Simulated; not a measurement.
# What other settings do to the phonons of BiAu3 (built on the sites of a database entry of Cu3Sb)

Which inputs matter for the phonons of BiAu3 (built on the sites of a database entry of Cu3Sb), and which break the run?

Method: DFT LDA, scalar-relativistic, plane waves, norm-conserving pseudopotentials.

Report form: the programs' logs are mostly left out.

The structure was built from a prototype and need not be the compound's stable phase.

### 1. The starting structure

The structure is cubic, space group Fm-3m (No. 225). The conventional cell has a = 6.767 Å, b = 6.767 Å, c = 6.767 Å, α = 90.00°, β = 90.00°, γ = 90.00°. Au has 8 Au at 2.93 Å nearest. Nearest to Au lie 4 Au at 2.93 Å and 4 Bi at 2.93 Å. Nearest to Bi lie 8 Au at 2.93 Å. Farther neighbours are not listed.

### 2. Linear response at the zone centre

The cell comes from relaxations at this level that are not shown. The zone centre is the only wavevector solved here; it holds the modes that light can see, as far as symmetry allows. No field response is asked, since the mesh shows no gap.

File input.yaml:

```yaml
crystal:
  lattice:
    - [0.0, 3.3835857138, 3.3835857138]
    - [3.3835857138, 0.0, 3.3835857138]
    - [3.3835857138, 3.3835857138, 0.0]
  atoms:
    - { symbol: Au, position: [0.5, 0.5, 0.5] }
    - { symbol: Au, position: [0.25, 0.25, 0.25] }
    - { symbol: Au, position: [0.75, 0.75, 0.75] }
    - { symbol: Bi, position: [0.0, 0.0, 0.0] }
kpoints:
  mp_grid: { grid: [12, 12, 12] }
hamiltonian:
  xc: lda
  pseudopotentials: { kind: nc }
scf:
  occupations: { method: methfessel_paxton, width: 0.2 }
output:
  eigenvalues: true
phonons:
  method: dfpt
```

Started as:

```sh
$ dft run input.yaml --threads 8 --pin off --max-ram 14336MiB --backend cpu --events-out ev --progress --plain --runs-dir out
```

Run time: 5 min. Hardware: 8 threads of AMD EPYC 7571, shared host; peak memory 5 GiB.

This step gave:

| Quantity | Value |
| --- | --- |
| volume per atom | 19.37 Å³ |
| gap on the k-mesh | 0 eV |
| sum-rule residual before enforcement | 5.73e-4 eV/Å² |
| point group | m-3m |
| highest optical mode at the zone centre (no LO-TO term) | 88.45 cm⁻¹ |
| lowest optical zone-centre mode | 54.66 cm⁻¹ |

Patterns of degenerate modes are one choice out of their space. The modes at Γ (shares of kinetic energy by element, %):

| mode | frequency (cm⁻¹) | symmetry | Au % | Bi % |
| --- | --- | --- | --- | --- |
| 1 | 0.0 | acoustic | 74 | 26 |
| 2 | 0.0 | acoustic | 74 | 26 |
| 3 | 0.0 | acoustic | 74 | 26 |
| 4 | 54.7 | T1u | 42 | 58 |
| 5 | 54.7 | T1u | 42 | 58 |
| 6 | 54.7 | T1u | 42 | 58 |
| 7 | 72.5 | T2g | 100 | 0 |
| 8 | 72.5 | T2g | 100 | 0 |
| 9 | 72.5 | T2g | 100 | 0 |
| 10 | 88.5 | T1u | 84 | 16 |
| 11 | 88.5 | T1u | 84 | 16 |
| 12 | 88.5 | T1u | 84 | 16 |

Displacements in mode 5 (54.7 cm⁻¹), the largest set to 1:
```
Au1  0.00  0.05 -0.87
Au2  0.00  0.01 -0.10
Au3  0.00  0.01 -0.10
Bi4  0.00 -0.05  1.00
```

Displacements in mode 12 (88.5 cm⁻¹), the largest set to 1:
```
Au1  0.00  0.18  1.00
Au2  0.00 -0.16 -0.85
Au3  0.00 -0.16 -0.85
Bi4  0.00  0.12  0.67
```

Before it was imposed, the acoustic sum rule was missed by 5.7e-4 eV/Å². Small misses are needed for a sound result but don't prove that mesh and cutoff are converged. The lowest optical mode is real, 54.7 cm⁻¹.

### 3. Test: a path without a q mesh

The change under test: a path without a q mesh. Against the base run the input also has a cap on SCF iterations.

Changes to input.yaml since step 2:

```diff
@@ -17,2 +17,3 @@
   occupations: { method: methfessel_paxton, width: 0.2 }
+  max_iter: 70
 output:
@@ -21 +22,2 @@
   method: dfpt
+  qpath: { path: [[0, 0, 0], [0.5, 0, 0]], npoints: 10 }
```

The job ended after 0.06 s (8 threads; peak memory 0.039 GiB).

The input was rejected at the start.

The program's message: “Error: invalid value for `phonons.qpath`: set with method: dfpt but no qmesh — the dispersion is interpolated from the force constants that qmesh's solves give; without qmesh the run has at most the z …”

The fault put into the input: a path without a q mesh.

### 4. Test: a typed displacement of 0.03 Å

The change under test: a typed displacement of 0.03 Å. A short step drowns in force noise and a long one picks up anharmonic terms. Against the base run the input also has finite displacements, to which this key belongs, in place of linear response, in the unit cell.

Changes to input.yaml since step 3:

```diff
@@ -17,3 +17,2 @@
   occupations: { method: methfessel_paxton, width: 0.2 }
-  max_iter: 70
 output:
@@ -21,3 +20,4 @@
 phonons:
-  method: dfpt
-  qpath: { path: [[0, 0, 0], [0.5, 0, 0]], npoints: 10 }
+  method: fd
+  supercell: [1, 1, 1]
+  amplitude: 0.03
```

It took 4.1 min on 8 threads; peak memory 2.1 GiB.

Numbers from this step:

| Item | Value |
| --- | --- |
| sum-rule residual before enforcement | 0.006319 eV/Å² |
| highest optical mode at the zone centre (no LO-TO term) | 88.54 cm⁻¹ |
| lowest optical zone-centre mode | 54.83 cm⁻¹ |

Patterns of degenerate modes are one choice out of their space. The modes at Γ (shares of kinetic energy by element, %):

| mode | frequency (cm⁻¹) | symmetry | Au % | Bi % |
| --- | --- | --- | --- | --- |
| 1 | 0.0 | acoustic | 74 | 26 |
| 2 | 0.0 | acoustic | 74 | 26 |
| 3 | 0.0 | acoustic | 74 | 26 |
| 4 | 54.8 | T1u | 42 | 58 |
| 5 | 54.8 | T1u | 42 | 58 |
| 6 | 54.8 | T1u | 42 | 58 |
| 7 | 72.6 | T2g | 100 | 0 |
| 8 | 72.6 | T2g | 100 | 0 |
| 9 | 72.6 | T2g | 100 | 0 |
| 10 | 88.5 | T1u | 84 | 16 |
| 11 | 88.5 | T1u | 84 | 16 |
| 12 | 88.5 | T1u | 84 | 16 |

With finite displacements and a typed displacement of 0.03 Å in place of linear response, the modes at Γ move by up to 0.2 cm⁻¹.

### 5. Outcome

| Item | Value |
| --- | --- |
| highest optical mode at the zone centre (no LO-TO term), base | 88.5 cm⁻¹ |
| lowest optical zone-centre mode, base | 54.7 cm⁻¹ |
| highest optical mode at the zone centre (no LO-TO term), a typed displacement of 0.03 Å | 88.5 cm⁻¹ |
| lowest optical zone-centre mode, a typed displacement of 0.03 Å | 54.8 cm⁻¹ |

What this shows: With a path without a q mesh the run was refused at the start: a path without a q mesh. With finite displacements and a typed displacement of 0.03 Å in place of linear response, the modes at Γ move by up to 0.2 cm⁻¹. With no gap, or one that is small against the smearing, the frequencies hang on the k mesh and the smearing, most of all near Kohn anomalies. Spin-orbit coupling is left out, which can matter for the heavy elements here. The starting cell was built on a prototype and not taken from a measurement, so the phase need not exist. These are harmonic frequencies at zero temperature: anharmonic shifts, linewidths and thermal expansion are left out.

[Logs are printed without paths, hosts, clocks, repeated set-up lines and the standing remarks that a program may print on its own settings, such as how far it seeks lower states.]

[Hosts, paths, dates, database ids (printed as entryN), source tags and the programs' standing remarks are cut or masked in the printed files.]
